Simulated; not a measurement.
# Simulated STM of Ru(0001)-c(4x2)-Si surface alloy, part 2 of 3

Wanted: filled- and empty-state images of Ru(0001)-c(4x2)-Si surface alloy.

Plane-wave DFT, PBE, built-in PAW (the session's first sound run).

So far, work function, upper face (eV): step 2 (relaxation) 4.82.

## (3) Images and spectra

This step: plane-wave DFT, PBE, built-in PAW; Tersoff-Hamann images.

In the Tersoff-Hamann model the current follows the density of the states between the Fermi level and the bias, at the tip's place. That density is a faint tail, so the mesh is dense, empty bands are added and converged tightly, and narrow windows give the spectrum.

input.yaml

```yaml
crystal:
  lattice:
    - [5.4, 0.0, 0.0]
    - [0.0, 4.6765371804, 0.0]
    - [0.0, 0.0, 23.7152]
  atoms:
    - { symbol: Ru, position: [0.0, 0.33333333, 0.3584199163] }
    - { symbol: Ru, position: [0.25, 0.83333333, 0.3584199163] }
    - { symbol: Ru, position: [0.5, 0.33333333, 0.3584199163] }
    - { symbol: Ru, position: [0.75, 0.83333333, 0.3584199163] }
    - { symbol: Ru, position: [0.0, 0.0, 0.4485899339] }
    - { symbol: Ru, position: [0.25, 0.5, 0.4485899339] }
    - { symbol: Ru, position: [0.5, 0.0, 0.4485899339] }
    - { symbol: Ru, position: [0.75, 0.5, 0.4485899339] }
    - { symbol: Ru, position: [-0.0020491034, 0.3310141616, 0.5388453892] }
    - { symbol: Ru, position: [0.25, 0.8335564615, 0.5401905382] }
    - { symbol: Ru, position: [0.5020491034, 0.3310141616, 0.5388453892] }
    - { symbol: Ru, position: [0.75, 0.8335467747, 0.538128352] }
    - { symbol: Ru, position: [-0.0040197214, 0.0001266694, 0.6285600355] }
    - { symbol: Ru, position: [0.25, 0.5004603988, 0.6277839858] }
    - { symbol: Ru, position: [0.5040197214, 0.0001266694, 0.6285600355] }
    - { symbol: Si, position: [0.75, 0.5026086417, 0.6279974827] }
kpoints:
  mp_grid: { grid: [12, 14, 1] }
hamiltonian:
  xc: pbe
scf:
  occupations: { method: fermi_dirac, width: 0.05 }
  convergence: { dr2_threshold: 1.0e-09 }
  n_extra_bands: 31
efield:
  axis: 3
  dipole_correction: true
  ramp_position: 0.97
  ramp_width: 0.06
output:
  band_densities:
    - { e_range: [-0.05, 0] }
    - { e_range: [-0.4, 0] }
    - { e_range: [-1.2, 0] }
    - { e_range: [0, 0.05] }
    - { e_range: [0, 0.4] }
    - { e_range: [0, 1.2] }
    - { e_range: [-2.0, -1.8] }
    - { e_range: [-1.8, -1.6] }
    - { e_range: [-1.6, -1.4] }
    - { e_range: [-1.4, -1.2] }
    - { e_range: [-1.2, -1.0] }
    - { e_range: [-1.0, -0.8] }
    - { e_range: [-0.8, -0.6] }
    - { e_range: [-0.6, -0.4] }
    - { e_range: [-0.4, -0.2] }
    - { e_range: [-0.2, 0.0] }
    - { e_range: [0.0, 0.2] }
    - { e_range: [0.2, 0.4] }
    - { e_range: [0.4, 0.6] }
    - { e_range: [0.6, 0.8] }
    - { e_range: [0.8, 1.0] }
    - { e_range: [1.0, 1.2] }
    - { e_range: [1.2, 1.4] }
    - { e_range: [1.4, 1.6] }
    - { e_range: [1.6, 1.8] }
    - { e_range: [1.8, 2.0] }
  band_residual_tolerance: 0.0001
  dos: { projected: true, e_range: [-5, 4] }
  write_potential: true
  write_density: true
  volumetric_format: npy
```

On the command line:

```console
$ dft run input.yaml --threads 4 --pin off --max-ram 6144MiB --backend cpu --events-out ev --progress --plain --runs-dir out
```

Numbers of over 12 decimals in the logs are rounded to 6 here.

The program printed:

```text
[...]
Crystal: 16 atoms, lattice volume = 598.887 Å³
Basis set: ecut = 420 eV, 11671 PW (Γ)
Bands: 153, of which v1, the nominal top of the filled ones, is band 122 counted from 1 (121 counted from 0)
Symmetry: 2 space group operations
[...]
k-points: 56 of 168 (time reversal used)
[...]
SCF iter   1: F=—  HF=-88809.493139 eV  |F-HF|=—  |Δ(HF+E_count)|=         —  Δρ=9.26e-3  dr2=1.88e0  ethr=1.77e-3  p=0.044 e·Å  D=1.32e-2 V/Å  ΔV_dip=-0.31 eV  dr2_dipole=1.14e-3  V_vac-E_F(+/−)=4.44/4.75 eV  ⟨swp⟩=7.6  Hψ=34324  notcnv=0  defer=279
[...]
SCF iter  11: F=-88809.447602 eV  HF=-88809.447602 eV  |F-HF|=5.38e-10  |Δ(HF+E_count)|=   6.84e-9  Δρ=2.53e-7  dr2=5.77e-10  ethr=1.00e-12  p=0.036 e·Å  D=1.10e-2 V/Å  ΔV_dip=-0.26 eV  dr2_dipole=1.70e-11  V_vac-E_F(+/−)=4.82/5.08 eV  ⟨swp⟩=20.5  Hψ=31759  notcnv=0
SCF 1 converged in 11 iterations: F = -88809.447602 eV  dr2 = 5.77e-10
[...]
NSCF: frozen V_eff on 56 k-points
efield: sawtooth ramp at fractional position 0.9700 (kept from the solve that this one continues, or follows in the run), width 0.0600; the density the first Hamiltonian is built on has a dipole p = 0.036 e·Å; the dipole correction subtracts the counter field D = 1.10e-2 V/Å, which shifts the + side's vacuum level by -0.26 eV against the − side's; the planar-averaged density in the ramp window peaks in size at 2.6e-6 e/Å³
WARN: The output density's exchange-correlation potential varies sharply where the density is thin. Do not read a vacuum level from v_tot or v_xc, or from such a field of the output density. On a cell that repeats whose density bears no net charge and no dipole along the vacuum's axis use v_es (v_loc + v_h of the components); under efield.dipole_correction with no amplitude use v_es + v_field, which holds any externa [...]
SCF converged after 11 iterations
Free energy (F): -88809.447602 eV
[...]
Internal energy: -88809.300590 eV  (E = F + TS)
E sigma→0 (E₀):  -88809.374096 eV
Entropy (-TS):   -0.147011 eV (-9.188 meV/atom)
Fermi energy:    5.159222 eV
Dipole field:    D = 0.010970 V/Å  (p = 0.036306 e·Å, saw-weighted, corrected)
Work function:   Φ+ = 4.8197 eV   Φ− = 5.0799 eV
[...]
--- Band table (eV; the first three rows and the last of 56) ---
  k-point 0: bands = [... 118 lower, 5.0347, 5.0977, 5.1135, 5.2955, 5.4313, 5.5126, 5.5641, 5.7134, ... 27 higher]
  k-point 1: bands = [... 118 lower, 5.0325, 5.0950, 5.1576, 5.3018, 5.4294, 5.4651, 5.5948, 5.6249, ... 27 higher]
  k-point 2: bands = [... 118 lower, 4.9809, 5.0502, 5.1725, 5.3205, 5.3511, 5.4915, 5.6531, 5.6733, ... 27 higher]
  k-point 55: bands = [... 118 lower, 4.7709, 4.8201, 4.9363, 4.9736, 5.0764, 5.1976, 5.2759, 5.5612, ... 27 higher]
--- Band densities, each state counted as filled ---
  window                                       electrons  max residual (eV)  cut levels
  e_range: [-0.05, 0]                           0.880952             4.3e-6           0
  e_range: [-0.4, 0]                            7.440476             4.3e-6           0
  e_range: [-1.2, 0]                           21.154762             4.3e-6           0
  e_range: [0, 0.05]                            0.678571             5.2e-6           0
  e_range: [0, 0.4]                             6.940476             4.1e-5           0
  e_range: [0, 1.2]                            25.035714             4.1e-5           0
  e_range: [-2, -1.8]                           5.202381             1.4e-6           0
  e_range: [-1.8, -1.6]                         5.797619             1.4e-6           0
  e_range: [-1.6, -1.4]                         4.321429             1.4e-6           0
  e_range: [-1.4, -1.2]                         4.559524             1.5e-6           0
  e_range: [-1.2, -1]                           3.797619             1.3e-6           0
  e_range: [-1, -0.8]                           3.380952             1.3e-6           0
  e_range: [-0.8, -0.6]                         3.321429             1.3e-6           0
  e_range: [-0.6, -0.4]                         3.214286             1.4e-6           0
  e_range: [-0.4, -0.2]                         3.547619             1.8e-6           0
  e_range: [-0.2, 0]                            3.892857             4.3e-6           0
  e_range: [0, 0.2]                             3.500000             2.9e-5           0
  e_range: [0.2, 0.4]                           3.440476             4.1e-5           0
  e_range: [0.4, 0.6]                           4.154762             3.7e-5           0
  e_range: [0.6, 0.8]                           4.392857             3.4e-5           0
  e_range: [0.8, 1]                             4.607143             3.5e-5           0
  e_range: [1, 1.2]                             4.940476             3.5e-5           0
  e_range: [1.2, 1.4]                           4.761905             2.8e-5           0
  e_range: [1.4, 1.6]                           4.642857             2.6e-5           0
  e_range: [1.6, 1.8]                           2.857143             5.0e-6           0
  e_range: [1.8, 2]                             1.702381             5.2e-6           0
```

It took 11 min on 4 threads of Arm Neoverse V1, shared host; peak memory 5.4 GiB; 42 min of CPU time.

This step gave:

- energy at zero smearing: -88809.3741 eV
- work function, upper face: 4.820 eV
- work function, lower face: 5.080 eV
- dipole along the normal: 0.03631 e·Å
- decay constant at -0.05 V: 1.185 Å⁻¹
- decay constant at -0.4 V: 1.196 Å⁻¹
- decay constant at -1.2 V: 1.196 Å⁻¹
- decay constant at +0.05 V: 1.261 Å⁻¹
- decay constant at +0.4 V: 1.156 Å⁻¹
- decay constant at +1.2 V: 1.131 Å⁻¹
- step between the vacuum levels: -0.2602 eV

Tip height over the top atom over a1 and a2. Constant current at the density 2.759e-04 e/Å^3, sample bias +0.4 V.

Ten even steps from '0' (2.62 Å) to '9' (3.15 Å):
```
99999999999876555678
89999999998776545677
78888888887765434567
67888888876643222346
67788888776532111235
56789998765421000124
56789998765321000123
56889998865321000123
56899999865421000124
57899999875431000134
67899999876532111235
78899999887653222356
88999999988765434567
89999999998876545678
99999999999876555678
99999999999876656678
```
Columns: a1 from 0 to 0.95; rows upwards: a2 from 0 to 0.938.

Tip height over the top atom over a1 and a2. Constant current at the density 8.777e-06 e/Å^3, sample bias +0.4 V.

Ten even steps from '0' (4.25 Å) to '9' (4.62 Å):
```
88999999988765555567
78899999887665444566
77889998877654434456
67888888876543323345
66788888766432212234
56788888765431101134
56788888765321000123
56788888765321000123
56788888765421000124
56788988765432111234
67889998876543222345
77899999877644333446
78899999887654444456
88999999988765545567
88999999988766555667
88999999988766555667
```
Columns: a1 from 0 to 0.95; rows upwards: a2 from 0 to 0.938.

Tip height over the top atom over a1 and a2. Constant current at the density 7.213e-04 e/Å^3, sample bias +1.2 V.

Ten even steps from '0' (2.70 Å) to '9' (3.13 Å):
```
99988888999987666789
89888888898876555678
88888888888765444567
77788888777654323456
67788888776532111235
56789998765421101124
56899999865321000123
46899999864310000013
46789998764310000013
46789998764321000123
56788888765432111234
67788888776543323345
78888888887765444567
88888888888876555678
99988888999987666789
99998889999987767789
```
Columns: a1 from 0 to 0.95; rows upwards: a2 from 0 to 0.938.

Tip height over the top atom over a1 and a2. Constant current at the density 2.463e-04 e/Å^3, sample bias -0.4 V.

Values in Å, 12 rows by 16 columns, each cell a mean:
```
3.13 3.12 3.09 3.07 3.06 3.08 3.10 3.12 3.14 3.14 3.14 3.13 3.13 3.13 3.14 3.14
3.09 3.08 3.06 3.04 3.04 3.05 3.06 3.08 3.09 3.09 3.08 3.08 3.07 3.08 3.08 3.09
3.02 3.02 3.01 3.01 3.01 3.01 3.01 3.02 3.02 3.01 3.00 2.99 2.98 2.99 3.00 3.01
2.92 2.94 2.96 2.97 2.97 2.97 2.96 2.94 2.92 2.89 2.88 2.86 2.86 2.86 2.88 2.90
2.85 2.89 2.92 2.94 2.95 2.94 2.92 2.88 2.84 2.81 2.78 2.77 2.76 2.77 2.78 2.81
2.81 2.86 2.90 2.93 2.94 2.92 2.89 2.85 2.79 2.75 2.73 2.72 2.71 2.72 2.73 2.76
2.82 2.86 2.90 2.92 2.93 2.92 2.89 2.85 2.81 2.77 2.76 2.75 2.75 2.75 2.76 2.78
2.88 2.90 2.93 2.94 2.95 2.94 2.92 2.90 2.87 2.85 2.85 2.84 2.84 2.84 2.85 2.86
2.97 2.97 2.98 2.98 2.98 2.98 2.97 2.97 2.96 2.96 2.96 2.95 2.95 2.95 2.96 2.96
3.06 3.06 3.04 3.03 3.03 3.03 3.04 3.06 3.07 3.07 3.07 3.06 3.06 3.06 3.07 3.07
3.12 3.10 3.08 3.07 3.06 3.07 3.09 3.11 3.12 3.13 3.13 3.12 3.12 3.13 3.13 3.13
3.15 3.13 3.10 3.08 3.07 3.09 3.11 3.13 3.15 3.16 3.15 3.15 3.15 3.15 3.16 3.16
```
Columns: a1 from 0 to 0.95; rows upwards: a2 from 0 to 0.938.

Density over a1 and a2. Constant height 4.5 Å over the top atom, sample bias -1.2 V.

Ten even steps from '0' (1.22 × 1e-5 e/Å³) to '9' (2.13 × 1e-5 e/Å³):
```
88999999988776666677
78899999887766555667
67889998876655444556
56788888765543333345
45677777654432222234
34566766543321111123
34556665543210000012
23456665432210000012
34456665443210000012
34556665543211000112
45566666554322111223
55677777655433323334
66778887766554444455
77889998877665555566
78899999887766666667
88999999988776666677
```
Columns: a1 from 0 to 0.95; rows upwards: a2 from 0 to 0.938.

The local density of states 4 A over the top atom by energy, zero at the Fermi level; values in e/(Å³ eV):

| energy (eV) | mean over the cell | over Si (atom 16) | over Ru (atom 13) |
| --- | --- | --- | --- |
| -1.90 | 1.0e-5 | 8.5e-6 | 1.1e-5 |
| -1.70 | 1.8e-5 | 1.4e-5 | 1.9e-5 |
| -1.50 | 1.5e-5 | 1.1e-5 | 1.6e-5 |
| -1.30 | 2.0e-5 | 1.7e-5 | 2.0e-5 |
| -1.10 | 2.1e-5 | 1.9e-5 | 2.2e-5 |
| -0.90 | 2.2e-5 | 1.2e-5 | 2.3e-5 |
| -0.70 | 4.3e-5 | 2.5e-5 | 4.8e-5 |
| -0.50 | 8.6e-5 | 6.2e-5 | 9.1e-5 |
| -0.30 | 5.1e-5 | 3.5e-5 | 6.2e-5 |
| -0.10 | 6.7e-5 | 4.1e-5 | 9.0e-5 |
| -0.03 | 6.1e-5 | 3.1e-5 | 7.5e-5 |
| 0.03 | 3.5e-5 | 1.3e-5 | 3.8e-5 |
| 0.10 | 5.4e-5 | 2.4e-5 | 6.9e-5 |
| 0.30 | 8.7e-5 | 5.1e-5 | 9.8e-5 |
| 0.50 | 7.6e-5 | 4.2e-5 | 8.3e-5 |
| 0.70 | 6.2e-5 | 3.3e-5 | 8.0e-5 |
| 0.90 | 6.3e-5 | 4.1e-5 | 8.2e-5 |
| 1.10 | 4.2e-5 | 3.9e-5 | 4.4e-5 |
| 1.30 | 6.0e-5 | 4.0e-5 | 6.3e-5 |
| 1.50 | 9.0e-5 | 5.3e-5 | 1.1e-4 |
| 1.70 | 1.2e-4 | 8.5e-5 | 1.3e-4 |
| 1.90 | 1.7e-4 | 1.1e-4 | 1.9e-4 |

States from 0 to 1.2 eV. Planar mean of the window's density against height over the top atom:

| height over the top atom (Å) | planar mean of the window's density (e/Å³) |
| --- | --- |
| 1.50 | 0.0183 |
| 1.75 | 0.0110 |
| 2.00 | 0.00647 |
| 2.25 | 0.00376 |
| 2.50 | 0.00217 |
| 2.75 | 0.00125 |
| 3.00 | 7.2e-4 |
| 3.25 | 4.1e-4 |
| 3.50 | 2.4e-4 |
| 3.75 | 1.4e-4 |
| 4.00 | 7.7e-5 |
| 4.25 | 4.4e-5 |
| 4.50 | 2.5e-5 |
| 4.75 | 1.4e-5 |
| 5.00 | 7.8e-6 |
| 5.25 | 4.4e-6 |
| 5.50 | 2.5e-6 |
| 5.75 | 1.4e-6 |
| 6.00 | 8.0e-7 |
| 6.25 | 4.5e-7 |
| 6.50 | 2.6e-7 |
| 6.75 | 1.5e-7 |
| 7.00 | 8.4e-8 |

Projected DOS per atom over height of the atomic layer and energy from the Fermi level. Layers: Ru4 Ru4 Ru4 SiRu3 from below.

Ten even steps from '_' (0.20 states/eV) to '@' (2.38 states/eV), each cell a mean:
```
________
________
________
________
..______
::----::
++%%**--
++++++++
**====--
++----==
++::--==
++::----
**----==
##++==**
@@**++##
##++++++
******==
--====--
--==----
++++**==
==++==--
==++--::
```
Columns: height of the atomic layer (Å) from 8.5 to 14.9; rows upwards: energy from the Fermi level (eV) from -4.97 to 3.92.

Band density in the ca plane at fractional y = 0.500, with atoms of Ru and Si within 0.2 Å of it.

Ten steps, logarithmic in the rise over the least value, from '0' (0.00 × 1e-2 Å⁻³) to '9' (3.89 × 1e-2 Å⁻³), each cell a mean:
```
23456653223322245543233321100000000000000000
23455433346643234432222222100000000000000000
22333323567774223222221222100000000000000000
22333323578875212222221232100000000000000000
23344333457653233332221222100000000000000000
23455543235532245543222221100000000000000000
23456653223322346643334422110000000000000000
23446653234433346542357642210000000000000000
23345433356664344422479854321000000000000000
12333323578874223313689876421000000000000000
12333323579974222214799986421000000000000000
22344432467764334322579865321000000000000000
23345543245543345532468753210000000000000000
23446653223322346643345532110000000000000000
```
Columns run along c (16.0 Å, from fractional 0.29 to 0.97 of the cell), rows up along a (5.4 Å). Atoms in or near the plane, at fractional coordinates: Ru at (0.45, 0.25), Ru at (0.45, 0.75), Ru at (0.63, 0.25), Si at (0.63, 0.75).

Band density in the ca plane at fractional y = 0.500, with atoms of Ru and Si within 0.2 Å of it.

Values in Å⁻³, 8 rows by 16 columns, each cell a mean:
```
0.01 0.04 0.02 0.02 0.02 0.02 0.03 0.01 0.01 0.00 0.00 0.00 0.00 0.00 0.00 0.00
0.01 0.01 0.01 0.08 0.08 0.01 0.01 0.00 0.01 0.01 0.00 0.00 0.00 0.00 0.00 0.00
0.01 0.02 0.01 0.06 0.06 0.01 0.01 0.01 0.01 0.00 0.00 0.00 0.00 0.00 0.00 0.00
0.01 0.05 0.03 0.01 0.01 0.02 0.03 0.01 0.01 0.00 0.00 0.00 0.00 0.00 0.00 0.00
0.01 0.04 0.03 0.03 0.03 0.02 0.02 0.03 0.07 0.01 0.00 0.00 0.00 0.00 0.00 0.00
0.01 0.01 0.01 0.11 0.10 0.01 0.01 0.09 0.19 0.02 0.00 0.00 0.00 0.00 0.00 0.00
0.01 0.02 0.01 0.09 0.08 0.01 0.01 0.07 0.17 0.02 0.00 0.00 0.00 0.00 0.00 0.00
0.01 0.05 0.03 0.01 0.02 0.03 0.03 0.02 0.04 0.01 0.00 0.00 0.00 0.00 0.00 0.00
```
Columns run along c (16.0 Å, from fractional 0.29 to 0.97 of the cell), rows up along a (5.4 Å). Atoms in or near the plane, at fractional coordinates: Ru at (0.45, 0.25), Ru at (0.45, 0.75), Ru at (0.63, 0.25), Si at (0.63, 0.75).

Band density in the ca plane at fractional y = 0.500, with atoms of Ru and Si within 0.2 Å of it.

Values in Å⁻³, 8 rows by 16 columns, each cell a mean:
```
0.03 0.11 0.07 0.07 0.07 0.06 0.08 0.03 0.03 0.01 0.00 0.00 0.00 0.00 0.00 0.00
0.02 0.04 0.03 0.26 0.23 0.02 0.02 0.02 0.02 0.02 0.00 0.00 0.00 0.00 0.00 0.00
0.03 0.05 0.04 0.20 0.19 0.03 0.03 0.02 0.02 0.02 0.00 0.00 0.00 0.00 0.00 0.00
0.04 0.13 0.09 0.04 0.04 0.07 0.09 0.03 0.04 0.01 0.00 0.00 0.00 0.00 0.00 0.00
0.03 0.11 0.07 0.08 0.08 0.05 0.06 0.09 0.22 0.03 0.00 0.00 0.00 0.00 0.00 0.00
0.02 0.04 0.03 0.25 0.23 0.02 0.02 0.26 0.56 0.07 0.01 0.00 0.00 0.00 0.00 0.00
0.02 0.05 0.03 0.21 0.19 0.03 0.03 0.21 0.50 0.06 0.00 0.00 0.00 0.00 0.00 0.00
0.04 0.13 0.09 0.05 0.05 0.06 0.08 0.05 0.12 0.02 0.00 0.00 0.00 0.00 0.00 0.00
```
Columns run along c (16.0 Å, from fractional 0.29 to 0.97 of the cell), rows up along a (5.4 Å). Atoms in or near the plane, at fractional coordinates: Ru at (0.45, 0.25), Ru at (0.45, 0.75), Ru at (0.63, 0.25), Si at (0.63, 0.75).

By hand: a state at energy E under a flat barrier decays with κ = 0.512 √(barrier in eV) Å⁻¹. For the window at +0.05 V the mean barrier is 4.82 − (+0.03) = 4.79 eV, so κ = 1.12 Å⁻¹ for states at the zone centre; the fit gives 1.26 Å⁻¹. It is larger, as for states with momentum along the surface, which decay faster.

Over the biases and setpoints the corrugation runs from 0.23 to 0.69 Å.

(Part 2 of 3 ends here.)

[Logs are printed without paths, hosts, clocks, repeated set-up lines and the standing remarks that a program may print on its own settings, such as how far it seeks lower states.]

[Hosts, paths, dates, database ids (printed as entryN), source tags and the programs' standing remarks are cut or masked in the printed files.]
